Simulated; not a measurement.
# Cu(100) / 5.0 Å vacuum / Cu(100): how fine must the k-mesh be?

Aim: the cost and the error of coarse meshes across the current in Cu(100) / 5.0 Å vacuum / Cu(100).

Method: plane-wave DFT, PBE, PAW files; density and current solved under bias between two reservoirs (Landauer), atoms on ideal sites.

**1. Starting point**

The cell holds 28 atoms: 28 Cu. Cell: a = 2.556 Å, b = 2.556 Å, c = 65.994 Å, α = 90.0°, β = 90.0°, γ = 90.0°. It derives from Cu. Regions: left lead, 14 atoms (14 Cu); right lead, 14 atoms (14 Cu). Vacuum lies along c.

**2. Transmission mesh of span 12 Å**

This rung takes 4×4 points for the density and 6×6 for the transmission; the ladder names a rung by the width, 12 Å, that the transmission's count times the spacing of lattice rows has to reach. The coarsest rung comes first, to see how wrong a quick look can be.

input.yaml reads:

```yaml
crystal:
  lattice:
    - [2.5561627297, 0.0, 0.0]
    - [0.0, 2.5561627297, 0.0]
    - [0.0, 0.0, 65.99448]
  atoms:
    - { symbol: Cu, position: [0.0, 0.0, 0.1060694773] }
    - { symbol: Cu, position: [0.5, 0.5, 0.1334578286] }
    - { symbol: Cu, position: [0.0, 0.0, 0.1608461799] }
    - { symbol: Cu, position: [0.5, 0.5, 0.1882345311] }
    - { symbol: Cu, position: [0.0, 0.0, 0.2156228824] }
    - { symbol: Cu, position: [0.5, 0.5, 0.2430112337] }
    - { symbol: Cu, position: [0.0, 0.0, 0.2703995849] }
    - { symbol: Cu, position: [0.5, 0.5, 0.2977879362] }
    - { symbol: Cu, position: [0.0, 0.0, 0.3251762875] }
    - { symbol: Cu, position: [0.5, 0.5, 0.3525646387] }
    - { symbol: Cu, position: [0.0, 0.0, 0.37995299] }
    - { symbol: Cu, position: [0.5, 0.5, 0.4073413413] }
    - { symbol: Cu, position: [0.0, 0.0, 0.4347296925] }
    - { symbol: Cu, position: [0.5, 0.5, 0.4621180438] }
    - { symbol: Cu, position: [0.5, 0.5, 0.5378819562] }
    - { symbol: Cu, position: [0.0, 0.0, 0.5652703075] }
    - { symbol: Cu, position: [0.5, 0.5, 0.5926586587] }
    - { symbol: Cu, position: [0.0, 0.0, 0.62004701] }
    - { symbol: Cu, position: [0.5, 0.5, 0.6474353613] }
    - { symbol: Cu, position: [0.0, 0.0, 0.6748237125] }
    - { symbol: Cu, position: [0.5, 0.5, 0.7022120638] }
    - { symbol: Cu, position: [0.0, 0.0, 0.7296004151] }
    - { symbol: Cu, position: [0.5, 0.5, 0.7569887663] }
    - { symbol: Cu, position: [0.0, 0.0, 0.7843771176] }
    - { symbol: Cu, position: [0.5, 0.5, 0.8117654689] }
    - { symbol: Cu, position: [0.0, 0.0, 0.8391538201] }
    - { symbol: Cu, position: [0.5, 0.5, 0.8665421714] }
    - { symbol: Cu, position: [0.0, 0.0, 0.8939305227] }
kpoints:
  mp_grid: { grid: [4, 4, 1] }
hamiltonian:
  xc: pbe
scf:
  occupations: { method: fermi_dirac, width: 0.1 }
  max_iter: 80
output:
  current_voltage:
    leads: [[6, 8], [20, 22]]
    bias: [0.5]
    kmesh: [6, 6]
    de: 0.036
    electrode_ends: [13, 14]
  write_potential: true
  write_density: true
  volumetric_format: npy
```

Started as:

```
$ dft run input.yaml --threads 4 --pin off --max-ram 15360MiB --backend cpu --events-out ev --progress --plain --runs-dir out
```

Numbers of over 12 decimals in the logs are rounded to 6 here.

The program printed:

```text
Engine: dft, aarch64-unknown-linux-gnu
Pseudopotentials: kind: paw
Pseudopotential: Cu, paw, valence charge 19, recommended cutoff 420 eV (normal), Cu.paw
Functional definition: PBE
  parameter kappa = 0.804
  parameter beta = 0.066725
  exchange = pbe_x(kappa = kappa, mu = beta*pi^2/3)
  correlation = pbe_c(beta = beta)
Crystal: 28 atoms, lattice volume = 431.206 Å³
Basis set: ecut = 420 eV, 8489 PW (Γ)
Bands: 320, of which v1, the nominal top of the filled ones, is band 266 counted from 1 (265 counted from 0)
Symmetry: 16 space group operations
Space group: P4/mmm (ITA 123), of the structure as read, at distance tolerance 7.6e-5 Å
k-points: 6 of 16
Non-local potential: Cu, projectors of the file, l = 0: 3, l = 1: 2, l = 2: 3, l = 3: 1
PAW form: soft (Blöchl's): semilocal exchange-correlation on the pseudo side does not see the compensation charge
PAW one-centre angular grid: Cu, 590 points (default); XC on 64 Gauss nodes
Initial density: superposition of atomic densities (neutral atoms: chi_scale 0, normalization atom), corrected by the library's trained network
Initial wavefunctions: pseudopotential atomic-orbital guess
Functional: x = pbe(κ = 0.804, μ = 0.219515), c = pbe(β = 0.066725)
SCF iter   1: F=—  HF=-185501.096129 eV  |F-HF|=—  |Δ(HF+E_count)|=         —  Δρ=4.76e-3  dr2=2.39e0  ethr=1.77e-3  ⟨swp⟩=5.7  Hψ=6914  notcnv=0  defer=98
preconditioner: auto → LDOS  [metal: Δε(μ)=0.182 eV  Ē_g=9.586 eV  σ=0.100 eV  W_gap=0.40  n_scr=174 (ndim 8)  ℏωp=31.4 eV  f_vac=0.219  D(μ)=6.25/eV (n_scr^D=34)  β→1.0]
SCF iter   2: F=—  HF=-185501.077948 eV  |F-HF|=—  |Δ(HF+E_count)|=   1.82e-2  Δρ=7.76e-3  dr2=4.56e-1  ethr=4.49e-4  ⟨swp⟩=2.2  Hψ=2567  notcnv=0  defer=210
SCF iter   3: F=—  HF=-185501.042305 eV  |F-HF|=—  |Δ(HF+E_count)|=   3.56e-2  Δρ=1.75e-3  dr2=8.07e-2  ethr=8.58e-5  ⟨swp⟩=2.0  Hψ=2480  notcnv=0  defer=210
SCF iter   4: F=—  HF=-185501.041432 eV  |F-HF|=—  |Δ(HF+E_count)|=   8.73e-4  Δρ=9.91e-4  dr2=7.91e-3  ethr=1.52e-5  ⟨swp⟩=2.0  Hψ=2183  notcnv=0  defer=210
SCF iter   5: F=—  HF=-185501.041202 eV  |F-HF|=—  |Δ(HF+E_count)|=   2.29e-4  Δρ=5.57e-4  dr2=1.10e-3  ethr=1.49e-6  ⟨swp⟩=2.3  Hψ=2737  notcnv=0  defer=185
SCF iter   6: F=—  HF=-185501.041151 eV  |F-HF|=—  |Δ(HF+E_count)|=   5.12e-5  Δρ=1.38e-4  dr2=1.56e-4  ethr=2.07e-7  ⟨swp⟩=3.2  Hψ=2802  notcnv=0  defer=185
SCF iter   7: F=—  HF=-185501.041178 eV  |F-HF|=—  |Δ(HF+E_count)|=   2.64e-5  Δρ=1.55e-4  dr2=1.18e-4  ethr=2.94e-8  ⟨swp⟩=3.3  Hψ=3061  notcnv=0  defer=185
SCF iter   8: F=—  HF=-185501.041169 eV  |F-HF|=—  |Δ(HF+E_count)|=   8.24e-6  Δρ=3.30e-5  dr2=1.69e-5  ethr=2.21e-8  ⟨swp⟩=2.0  Hψ=2424  notcnv=0  defer=185
SCF iter   9: F=—  HF=-185501.041426 eV  |F-HF|=—  |Δ(HF+E_count)|=   2.57e-4  Δρ=2.70e-5  dr2=2.72e-6  ethr=3.17e-9  ⟨swp⟩=2.8  Hψ=2865  notcnv=0  defer=179
SCF iter  10: F=—  HF=-185501.041427 eV  |F-HF|=—  |Δ(HF+E_count)|=   6.33e-7  Δρ=9.66e-6  dr2=3.85e-7  ethr=5.12e-10  ⟨swp⟩=2.5  Hψ=2697  notcnv=0  defer=179
SCF iter  11: F=—  HF=-185501.041427 eV  |F-HF|=—  |Δ(HF+E_count)|=   2.50e-7  Δρ=4.45e-6  dr2=1.67e-7  ethr=1.88e-11  ⟨swp⟩=16.5  Hψ=14377  notcnv=0
SCF iter  12: F=-185501.041427 eV  HF=-185501.041427 eV  |F-HF|=3.10e-8  |Δ(HF+E_count)|=   9.56e-8  Δρ=3.37e-6  dr2=5.18e-8  ethr=1.88e-11  ⟨swp⟩=4.8  Hψ=4665  notcnv=0
SCF 1 converged in 12 iterations: F = -185501.041427 eV  dr2 = 5.18e-8
  greatest PAW one-centre occupation: 1.000 electrons in one spin orbital (limit 2), on the Cu atom at site 14 (counted from 0), in its partial waves of l = 0
bias +0 V, iteration  1: dr2 8.03e-2 eV, mean Fermi level 11.8971 eV
bias +0 V, iteration  2: dr2 1.11e-2 eV, mean Fermi level 11.8927 eV
bias +0 V, iteration  3: dr2 2.38e-3 eV, mean Fermi level 11.8995 eV
bias +0 V, iteration  4: dr2 2.87e-4 eV, mean Fermi level 11.8984 eV
bias +0 V, iteration  5: dr2 2.14e-4 eV, mean Fermi level 11.8989 eV
bias +0 V, iteration  6: dr2 7.21e-6 eV, mean Fermi level 11.8993 eV
bias +0 V, iteration  7: dr2 2.39e-6 eV, mean Fermi level 11.8993 eV
bias +0 V, iteration  8: dr2 7.04e-7 eV, mean Fermi level 11.8994 eV
bias +0 V, iteration  9: dr2 1.16e-7 eV, mean Fermi level 11.8995 eV
bias +0 V, iteration 10: dr2 2.60e-8 eV, mean Fermi level 11.8995 eV
bias +0.5 V, iteration  1: dr2 1.34e2 eV, mean Fermi level 11.8804 eV
bias +0.5 V, iteration  2: dr2 2.96e1 eV, mean Fermi level 11.8916 eV
bias +0.5 V, iteration  3: dr2 6.24e0 eV, mean Fermi level 11.9050 eV
bias +0.5 V, iteration  4: dr2 7.17e-1 eV, mean Fermi level 11.8990 eV
bias +0.5 V, iteration  5: dr2 2.73e-2 eV, mean Fermi level 11.8984 eV
bias +0.5 V, iteration  6: dr2 5.56e-3 eV, mean Fermi level 11.8982 eV
bias +0.5 V, iteration  7: dr2 6.27e-4 eV, mean Fermi level 11.8984 eV
bias +0.5 V, iteration  8: dr2 1.06e-4 eV, mean Fermi level 11.8983 eV
bias +0.5 V, iteration  9: dr2 2.15e-5 eV, mean Fermi level 11.8984 eV
bias +0.5 V, iteration 10: dr2 6.80e-6 eV, mean Fermi level 11.8984 eV
bias +0.5 V, iteration 11: dr2 1.92e-6 eV, mean Fermi level 11.8985 eV
bias +0.5 V, iteration 12: dr2 5.36e-7 eV, mean Fermi level 11.8985 eV
bias +0.5 V, iteration 13: dr2 1.09e-7 eV, mean Fermi level 11.8985 eV
bias +0.5 V, iteration 14: dr2 1.88e-8 eV, mean Fermi level 11.8985 eV
transmission: 30 of 300 steps passed
transmission: 60 of 300 steps passed
[...]
transmission: 310 of 310 steps passed
WARN: The output density's exchange-correlation potential varies sharply where the density is thin. Do not read a vacuum level from v_tot or v_xc, or from such a field of the output density. On a cell that repeats whose density bears no net charge and no dipole along the vacuum's axis use v_es (v_loc + v_h of the components); under efield.dipole_correction with no amplitude use v_es + v_field, which holds any externa [...]
SCF converged after 12 iterations
Free energy (F): -185501.041427 eV
Harris-Foulkes:  -185501.041427 eV  (|F-HF|=3.10e-8)
Internal energy: -185500.755692 eV  (E = F + TS)
E sigma→0 (E₀):  -185500.898560 eV
Entropy (-TS):   -0.285735 eV (-10.205 meV/atom)
Fermi energy:    11.890500 eV
--- Per-component energies (eV) ---
  E_band       = -12683.208324
  E_kinetic    = 8392.726666
  E_local      = -1307882.534292  (includes V_loc(G=0)·N_el)
  E_nonlocal   = 10922.874492
  E_hartree    = 645887.920198
  E_xc         = -2501.803778
  E_vxc        = -3227.985540  (∫ρ·V_xc dr)
  E_paw        = -46567.334573  (= ΣΔE_a)
  E_vpaw       = -12663.989843  (= ΣTr[D̂ρ^β])
  E_aug_tail   = 0.008183  (compensation charges beyond the density's cutoff)
  E_ewald      = 506247.387412
  E_smearing   = -0.285735  (= −TS)
  E_closure    = 0.000000  (closes the sum)
  Σ components = -185501.041427   (vs F -185501.041427, Δ=0.00e0)
--- Band table (eV; the first three rows and the last of 6) ---
  k-point 0: bands = [... 262 lower, 10.3282, 10.3282, 10.3398, 10.3398, 10.3399, 10.3399, 10.3607, 10.3607, ... 50 higher]
  k-point 1: bands = [... 262 lower, 10.3258, 10.3258, 10.3261, 10.3263, 10.3711, 10.3998, 10.8775, 10.9157, ... 50 higher]
  k-point 2: bands = [... 262 lower, 11.2972, 11.2977, 11.4002, 11.4004, 11.4006, 11.4010, 11.4569, 11.4570, ... 50 higher]
  k-point 5: bands = [... 262 lower, 14.3197, 14.3197, 14.9939, 14.9939, 14.9975, 14.9975, 15.7489, 15.7489, ... 50 higher]
--- Current–voltage curve ---
  leads      : [6, 8] from 7.00 to 30.50 and [20, 22] from 35.50 to 58.99 Å, reservoirs outside 21.95 and 44.04
  electrodes : end at 30.50 and 35.50 Å
  density    : 322 bands, filled at a thermal energy of 1.000e-1 eV; current at 300 K
  bias (V)   current (A)   every other point   every other energy   edges, levels   drop (V)   electrons moved   misfit (meV)   iterations
        +0      0.0000e0            0.0000e0             0.0000e0        0.0000e0     +0.000            0.00e0           39.6   10
      +0.5     1.7478e-6           2.5968e-6            1.7474e-6      1.9535e-13     +0.482           7.00e-3           39.6   14
  At 0 V the conductance is 3.4472e-6 S, 5.2759e13 S/m².
```

Elapsed: 5.5 min, on 4 threads of Arm Neoverse V1, shared host; peak memory 3.7 GiB.

The run finished; it serves as a test, and its numbers are not taken as the result.

**3. Transmission mesh of span 25 Å**

This rung takes 8×8 points for the density and 10×10 for the transmission; the ladder names a rung by the width, 25 Å, that the transmission's count times the spacing of lattice rows has to reach.

Edit input.yaml of step 2 so:

```diff
@@ -35,3 +35,3 @@
 kpoints:
-  mp_grid: { grid: [4, 4, 1] }
+  mp_grid: { grid: [8, 8, 1] }
 hamiltonian:
@@ -45,3 +45,3 @@
     bias: [0.5]
-    kmesh: [6, 6]
+    kmesh: [10, 10]
     de: 0.036
```

The program printed:

```text
[...]
Crystal: 28 atoms, lattice volume = 431.206 Å³
Basis set: ecut = 420 eV, 8489 PW (Γ)
Bands: 320, of which v1, the nominal top of the filled ones, is band 266 counted from 1 (265 counted from 0)
Symmetry: 16 space group operations
[...]
k-points: 15 of 64
[...]
SCF iter   1: F=—  HF=-185502.381408 eV  |F-HF|=—  |Δ(HF+E_count)|=         —  Δρ=2.59e-3  dr2=1.26e0  ethr=1.77e-3  ⟨swp⟩=5.7  Hψ=17099  notcnv=0  defer=282
[...]
SCF iter  10: F=-185502.362319 eV  HF=-185502.362320 eV  |F-HF|=2.11e-8  |Δ(HF+E_count)|=   3.21e-7  Δρ=4.22e-6  dr2=8.81e-8  ethr=1.88e-11  ⟨swp⟩=11.9  Hψ=31226  notcnv=0
SCF 1 converged in 10 iterations: F = -185502.362319 eV  dr2 = 8.81e-8
[...]
bias +0 V, iteration  1: dr2 6.59e-2 eV, mean Fermi level 11.8382 eV
bias +0 V, iteration  2: dr2 1.83e-3 eV, mean Fermi level 11.8342 eV
bias +0 V, iteration  3: dr2 4.33e-3 eV, mean Fermi level 11.8402 eV
bias +0 V, iteration  4: dr2 1.36e-4 eV, mean Fermi level 11.8379 eV
bias +0 V, iteration  5: dr2 4.51e-5 eV, mean Fermi level 11.8385 eV
bias +0 V, iteration  6: dr2 4.11e-6 eV, mean Fermi level 11.8384 eV
bias +0 V, iteration  7: dr2 5.42e-7 eV, mean Fermi level 11.8384 eV
bias +0 V, iteration  8: dr2 8.14e-8 eV, mean Fermi level 11.8384 eV
bias +0.5 V, iteration  1: dr2 1.89e2 eV, mean Fermi level 11.8557 eV
bias +0.5 V, iteration  2: dr2 6.93e1 eV, mean Fermi level 11.8383 eV
bias +0.5 V, iteration  3: dr2 6.04e0 eV, mean Fermi level 11.8492 eV
bias +0.5 V, iteration  4: dr2 8.15e-2 eV, mean Fermi level 11.8389 eV
bias +0.5 V, iteration  5: dr2 5.32e-4 eV, mean Fermi level 11.8378 eV
bias +0.5 V, iteration  6: dr2 2.18e-4 eV, mean Fermi level 11.8377 eV
bias +0.5 V, iteration  7: dr2 9.99e-5 eV, mean Fermi level 11.8382 eV
bias +0.5 V, iteration  8: dr2 5.09e-5 eV, mean Fermi level 11.8381 eV
bias +0.5 V, iteration  9: dr2 5.37e-6 eV, mean Fermi level 11.8381 eV
bias +0.5 V, iteration 10: dr2 2.99e-7 eV, mean Fermi level 11.8381 eV
bias +0.5 V, iteration 11: dr2 1.13e-7 eV, mean Fermi level 11.8381 eV
bias +0.5 V, iteration 12: dr2 3.91e-8 eV, mean Fermi level 11.8382 eV
transmission: 70 of 630 steps passed
transmission: 130 of 630 steps passed
[...]
transmission: 630 of 630 steps passed
[...]
SCF converged after 10 iterations
Free energy (F): -185502.362319 eV
[...]
Internal energy: -185501.991182 eV  (E = F + TS)
E sigma→0 (E₀):  -185502.176751 eV
Entropy (-TS):   -0.371137 eV (-13.255 meV/atom)
Fermi energy:    11.831685 eV
[...]
--- Band table (eV; the first three rows and the last of 15) ---
  k-point 0: bands = [... 262 lower, 10.3567, 10.3567, 10.3668, 10.3668, 10.3684, 10.3684, 10.3799, 10.3799, ... 50 higher]
  k-point 1: bands = [... 262 lower, 10.2849, 10.2850, 10.3165, 10.3165, 10.3778, 10.3778, 10.3789, 10.3789, ... 50 higher]
  k-point 2: bands = [... 262 lower, 10.3404, 10.3404, 10.3420, 10.3421, 10.4065, 10.4353, 10.9117, 10.9509, ... 50 higher]
  k-point 14: bands = [... 262 lower, 14.3563, 14.3563, 15.0204, 15.0204, 15.0242, 15.0242, 15.7798, 15.7798, ... 50 higher]
--- Current–voltage curve ---
[...]
electrodes : end at 30.50 and 35.50 Å
  density    : 322 bands, filled at a thermal energy of 1.000e-1 eV; current at 300 K
[...]
At 0 V the conductance is 3.4844e-6 S, 5.3328e13 S/m².
```

It took 10 min on 4 threads; peak memory 4.6 GiB; 38 min of CPU time.

The run finished; it serves as a test, and its numbers are not taken as the result.

**4. Transmission mesh of span 50 Å**

This rung takes 8×8 points for the density and 20×20 for the transmission; the ladder names a rung by the width, 50 Å, that the transmission's count times the spacing of lattice rows has to reach.

Edit input.yaml of step 3 so:

```diff
@@ -45,3 +45,3 @@
     bias: [0.5]
-    kmesh: [10, 10]
+    kmesh: [20, 20]
     de: 0.036
```

The program printed:

```text
[...]
Crystal: 28 atoms, lattice volume = 431.206 Å³
Basis set: ecut = 420 eV, 8489 PW (Γ)
Bands: 320, of which v1, the nominal top of the filled ones, is band 266 counted from 1 (265 counted from 0)
Symmetry: 16 space group operations
[...]
k-points: 15 of 64
[...]
SCF iter   1: F=—  HF=-185502.381408 eV  |F-HF|=—  |Δ(HF+E_count)|=         —  Δρ=2.59e-3  dr2=1.26e0  ethr=1.77e-3  ⟨swp⟩=5.7  Hψ=17099  notcnv=0  defer=282
[...]
SCF iter  10: F=-185502.362319 eV  HF=-185502.362320 eV  |F-HF|=2.11e-8  |Δ(HF+E_count)|=   3.21e-7  Δρ=4.22e-6  dr2=8.81e-8  ethr=1.88e-11  ⟨swp⟩=11.9  Hψ=31226  notcnv=0
SCF 1 converged in 10 iterations: F = -185502.362319 eV  dr2 = 8.81e-8
[...]
bias +0 V, iteration  1: dr2 6.59e-2 eV, mean Fermi level 11.8382 eV
bias +0 V, iteration  2: dr2 1.83e-3 eV, mean Fermi level 11.8342 eV
bias +0 V, iteration  3: dr2 4.33e-3 eV, mean Fermi level 11.8402 eV
bias +0 V, iteration  4: dr2 1.36e-4 eV, mean Fermi level 11.8379 eV
bias +0 V, iteration  5: dr2 4.51e-5 eV, mean Fermi level 11.8385 eV
bias +0 V, iteration  6: dr2 4.11e-6 eV, mean Fermi level 11.8384 eV
bias +0 V, iteration  7: dr2 5.42e-7 eV, mean Fermi level 11.8384 eV
bias +0 V, iteration  8: dr2 8.14e-8 eV, mean Fermi level 11.8384 eV
bias +0.5 V, iteration  1: dr2 1.89e2 eV, mean Fermi level 11.8557 eV
bias +0.5 V, iteration  2: dr2 6.93e1 eV, mean Fermi level 11.8383 eV
bias +0.5 V, iteration  3: dr2 6.04e0 eV, mean Fermi level 11.8492 eV
bias +0.5 V, iteration  4: dr2 8.15e-2 eV, mean Fermi level 11.8389 eV
bias +0.5 V, iteration  5: dr2 5.32e-4 eV, mean Fermi level 11.8378 eV
bias +0.5 V, iteration  6: dr2 2.18e-4 eV, mean Fermi level 11.8377 eV
bias +0.5 V, iteration  7: dr2 9.99e-5 eV, mean Fermi level 11.8382 eV
bias +0.5 V, iteration  8: dr2 5.09e-5 eV, mean Fermi level 11.8381 eV
bias +0.5 V, iteration  9: dr2 5.37e-6 eV, mean Fermi level 11.8381 eV
bias +0.5 V, iteration 10: dr2 2.99e-7 eV, mean Fermi level 11.8381 eV
bias +0.5 V, iteration 11: dr2 1.13e-7 eV, mean Fermi level 11.8381 eV
bias +0.5 V, iteration 12: dr2 3.91e-8 eV, mean Fermi level 11.8382 eV
transmission: 198 of 1980 steps passed
transmission: 400 of 1980 steps passed
[...]
transmission: 1980 of 1980 steps passed
[...]
SCF converged after 10 iterations
Free energy (F): -185502.362319 eV
[...]
Internal energy: -185501.991182 eV  (E = F + TS)
E sigma→0 (E₀):  -185502.176751 eV
Entropy (-TS):   -0.371137 eV (-13.255 meV/atom)
Fermi energy:    11.831685 eV
[...]
--- Band table (eV; the first three rows and the last of 15) ---
  k-point 0: bands = [... 262 lower, 10.3567, 10.3567, 10.3668, 10.3668, 10.3684, 10.3684, 10.3799, 10.3799, ... 50 higher]
  k-point 1: bands = [... 262 lower, 10.2849, 10.2850, 10.3165, 10.3165, 10.3778, 10.3778, 10.3789, 10.3789, ... 50 higher]
  k-point 2: bands = [... 262 lower, 10.3404, 10.3404, 10.3420, 10.3421, 10.4065, 10.4353, 10.9117, 10.9509, ... 50 higher]
  k-point 14: bands = [... 262 lower, 14.3563, 14.3563, 15.0204, 15.0204, 15.0242, 15.0242, 15.7798, 15.7798, ... 50 higher]
--- Current–voltage curve ---
[...]
electrodes : end at 30.50 and 35.50 Å
  density    : 322 bands, filled at a thermal energy of 1.000e-1 eV; current at 300 K
[...]
At 0 V the conductance is 3.4976e-6 S, 5.3530e13 S/m².
```

It took 11 min on 4 threads; peak memory 4.6 GiB; 41 min of CPU time.

Numbers from this step:

```
free energy                               : -185502.3623 eV
energy at zero smearing                   : -185502.1768 eV
Fermi energy                              : 11.83 eV
conductance at 0 V                        : 5.35e13 S/m²
conductance at 0 V per cell               : 0.04514 G₀
current at 0.5 V                          : 1.77e-6 A
voltage drop at 0.5 V                     : 0.4884 V
cell area                                 : 6.534 Å²
I/V at the lowest positive bias, per cell : 0.04568 G₀
```

Cell area 6.534 Å². The current through one cell, I by bias:

```csv
bias (V),"current through one cell, I (μA)"
0.000,0
0.500,1.77
```

Curves for up to five of the biases; the window between the two Fermi levels is ±V/2. The transmission per spin, zone mean by energy, zero at the mean Fermi level; read off at these points:

```csv
energy (eV),0 V,0.5 V
-0.540,-,0.0292
-0.504,-,0.0300
-0.432,-,0.0317
-0.396,-,0.0326
-0.324,-,0.0345
-0.288,0.0354,0.0355
-0.216,0.0376,0.0377
-0.180,0.0387,0.0388
-0.144,0.0399,0.0400
-0.072,0.0424,0.0426
-0.036,0.0437,0.0439
0.000,0.0451,0.0453
0.036,0.0465,0.0467
0.072,0.0478,0.0482
0.144,0.0511,0.0513
0.180,0.0527,0.0529
0.216,0.0544,0.0544
0.288,0.0579,0.0578
0.324,-,0.0596
0.396,-,0.0635
0.432,-,0.0654
0.504,-,0.0695
0.540,-,0.0717
```

Open channels of the leads at 0 V, zone mean against energy, zero at the Fermi level:

```csv
energy (eV),channels left,channels right
-0.288,0.863,0.863
-0.252,0.853,0.853
-0.216,0.892,0.892
-0.180,0.892,0.892
-0.144,0.892,0.892
-0.108,0.892,0.892
-0.072,0.892,0.892
-0.036,0.892,0.892
0.000,0.892,0.892
0.036,0.912,0.912
0.072,0.892,0.892
0.108,0.912,0.912
0.144,0.912,0.912
0.180,0.932,0.932
0.216,0.953,0.953
0.252,0.953,0.953
0.288,0.953,0.953
```

The Hartree potential energy less that at 0 V, planar mean, 0.5 V by z:

```csv
z (Å),"Hartree potential energy less that at 0 V, planar mean, 0.5 V (eV)"
0,8.0e-4
2,0.0917
4,0.182
6,0.248
8,0.249
10,0.248
12,0.248
14,0.247
16,0.246
18,0.245
20,0.244
22,0.244
24,0.243
26,0.243
28,0.243
30,0.240
32,0.179
34,-0.177
36,-0.240
38,-0.244
40,-0.244
42,-0.244
44,-0.244
46,-0.244
48,-0.246
50,-0.247
52,-0.248
54,-0.248
56,-0.248
58,-0.249
60,-0.249
62,-0.181
64,-0.0897
```

The biased cycles converged, and the potential of a lead differs from one period to the next by at most 38 meV, within some hundredths of an eV as wanted.

(Part 1 of 2 ends here.)

[Logs are printed without paths, hosts, clocks, repeated set-up lines and the standing remarks that a program may print on its own settings, such as how far it seeks lower states.]

[Hosts, paths, dates, database ids (printed as entryN), source tags and the programs' standing remarks are cut or masked in the printed files.]
